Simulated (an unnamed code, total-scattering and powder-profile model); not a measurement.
# The PDF of CsAu2

Space group Fd-3m (no. 227, origin choice 1), a = 8.5740 Å.

```csv
site,atom,x,y,z
16c,Au,3/8,1/8,3/8
8b,Cs,1/4,3/4,1/4
```

A made-up structure: cell and coordinates come from a r2SCAN relaxation of a made-up starting structure.

G(r) = 4πr[ρ(r) − ρ₀] is calculated in real space: each pair gives a Gaussian of variance (Ui + Uj)(1 − δ₂/r² + Qbroad²r²) and weight bi bj/⟨b⟩², damped by exp(−(Qdamp r)²/2) and cut at Qmax. Settings: X-ray weights (bi = Z), Uiso Au 0.0054, Cs 0.0073 Å², Qmax 22 Å⁻¹, Qdamp 0.03 Å⁻¹, Qbroad 0.02 Å⁻¹, δ₂ 2 Å², r up to 15.0 Å.

Predict G(r) up to 15 Å.

| maximum (Å) | G (Å⁻²) | heaviest pairs near it |
| --- | --- | --- |
| 3.03 | 5.2 | Au–Au 3.031 Å, 6 per Au on average |
| 3.56 | 5.7 | Au–Cs 3.555 Å, 6 per Au on average |

Weights bi bj/⟨b⟩² an atom pair: Au–Au 1.24, Au–Cs 0.86, Cs–Cs 0.60.

Maxima of clear prominence from the shortest distance on, r in Å (G in Å⁻²): 3.03 (5.2), 3.56 (5.7), 5.25 (4.7), 5.58 (3.2), 6.06 (4.4), 6.79 (2.7), 8.10 (7.6), 9.19 (4.5), 10.15 (1.5), 10.49 (3.6), 10.98 (8.0), 11.78 (2.8), 12.57 (4.2), 13.27 (6.4), 13.97 (5.3), 14.57 (0.3).

r in Å, G in Å⁻²: 0.90 -0.4, 1.00 -0.5, 1.10 -0.6, 1.20 -0.5, 1.30 -0.6, 1.40 -0.7, 1.50 -0.6, 1.60 -0.8, 1.70 -0.8, 1.80 -0.8, 1.90 -1.0, 2.00 -1.0, 2.10 -0.9, 2.20 -1.2, 2.30 -1.1, 2.40 -1.1, 2.50 -1.4, 2.60 -1.1, 2.70 -1.2, 2.80 -1.3, 2.90 1.5, 3.00 4.9, 3.10 3.9, 3.20 0.0, 3.30 -1.4, 3.40 1.1, 3.50 4.8, 3.60 5.3, 3.70 2.0, 3.80 -1.0, 3.90 -1.6, 4.00 -1.8, 4.10 -2.1, 4.20 -2.0, 4.30 -2.0, 4.40 -2.2, 4.50 -2.1, 4.60 -2.1, 4.70 -2.3, 4.80 -2.2, 4.90 -2.2, 5.00 -2.2, 5.10 0.2, 5.20 4.0, 5.30 4.2, 5.40 2.0, 5.50 2.4, 5.60 3.1, 5.70 0.4, 5.80 -2.0, 5.90 -0.2, 6.00 3.5, 6.10 4.1, 6.20 0.6, 6.30 -2.6, 6.40 -2.9, 6.50 -2.9, 6.60 -2.0, 6.70 1.2, 6.80 2.7, 6.90 1.6, 7.00 1.3, 7.10 0.7, 7.20 -1.6, 7.30 -2.9, 7.40 -3.3, 7.50 -3.7, 7.60 -3.4, 7.70 -3.5, 7.80 -2.8, 7.90 1.4, 8.00 6.1, 8.10 7.6, 8.20 6.6, 8.30 3.5, 8.40 -0.2, 8.50 -1.5, 8.60 -1.5, 8.70 -2.6, 8.80 -3.8, 8.90 -2.9, 9.00 0.2, 9.10 3.4, 9.20 4.5, 9.30 3.0, 9.40 -0.1, 9.50 -3.1, 9.60 -4.3, 9.70 -4.4, 9.80 -4.3, 9.90 -3.2, 10.00 -0.8, 10.10 1.2, 10.20 1.2, 10.30 0.6, 10.40 2.0, 10.50 3.6, 10.60 0.8, 10.70 -2.6, 10.80 0.3, 10.90 6.2, 11.00 7.9, 11.10 4.6, 11.20 -0.2, 11.30 -3.6, 11.40 -4.9, 11.50 -4.7, 11.60 -2.5, 11.70 1.3, 11.80 2.7

Run time: 39 s on 4 threads of Intel Xeon Platinum 8259CL at 2.50GHz (Skylake/Cascade Lake), shared host (unnamed code, cell relaxation, r2SCAN, CsAu2, 6 atoms, k-mesh 5×5×5, cutoff 500 eV).

[Logs are printed without paths, hosts, clocks, repeated set-up lines and the standing remarks that a program may print on its own settings, such as how far it seeks lower states.]

[A formula made up here can match a known compound.]
